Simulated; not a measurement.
# Rh/BeO/Rh: predicting the conductance of a thicker barrier

How it was computed: unnamed code, plane waves with PAW datasets, PBE. Interfaces are relaxed in a short slab (with D3(BJ) where the barrier is layered), set between ideal electrode layers that go on as semi-infinite leads, and the zero-bias conductance G at 300 K comes from T(E) on a typed mesh. The error is the largest of the program's estimates from energy step, mesh, the leads' potential steps and neutrality; its separate bound for narrow resonances between the energies solved isn't counted and can be far larger. The lower electrode is Rh (fcc 111), the upper Rh (fcc 111) and the barrier BeO (wurtzite 0001), on a net of side 2.709 Å; d is the distance between the electrodes' last planes.

Runs in hand:

```tsv
planes in the barrier	d (Å)	G (S/m²)	error (%)	lead step (meV)
4	7.31	2.02e13	46	14
8	11.72	1.42e11	83	14
```

**Question.** A further run has 12 planes, d = 16.13 Å. Fit G ∝ exp(−βd) to the rows shown and predict its conductance.

A: Through two points, β = ln(2.02e13 / 1.42e11) / (11.72 − 7.31) = 4.96 / 4.41 = 1.125 Å⁻¹. From the last point shown, G = 1.42e11 × exp(−1.125 × 4.41) = 9.95e8 S/m².

**The withheld run.** The run gave 1.50e9 S/m², with an error estimate of 34 % and a lead step of 14 meV. The prediction is 0.662 times that, too low by 34 %. That lies within the runs' own error estimates, carried through the fit.

**Limits.** The interfaces are ideal, one cell wide, strained to a common net and relaxed from one registry with their symmetry kept. PBE's gaps are too small, so true decay constants are likely larger where the Fermi level lies deep in a gap. No spin-orbit coupling, phonons, disorder or image charges enter. The rows shown are chosen by tests on error estimates (under 100 to 120 %), lead steps (under 150 meV, though the program warns over 25), intact interfaces and, for fits, a steady trend in the rows shown; the data set holds 414 series of this kind, and not all pass.

Measured cost of this study's runs, whether or not they are used above (PBE, cutoff 420 eV), all on 4 threads of Arm Neoverse V1, shared host:

| run | formula | atoms | k-mesh | wall time |
| --- | --- | --- | --- | --- |
| cell relaxation | Rh | 3 | 18×18×5 | 8.3 s |
| relaxation of atoms | BeRh2O | 16 | 12×12×1 | 62 s |
| SCF and transmission | BeRh8O | 20 | 12×12×1 | 2.5 min |
| SCF and transmission | BeRh4O | 24 | 12×12×1 | 2.7 min |
| SCF and transmission | Be3Rh8O3 | 28 | 12×12×1 | 3.1 min |

[Logs are printed without paths, hosts, clocks, repeated set-up lines and the standing remarks that a program may print on its own settings, such as how far it seeks lower states.]
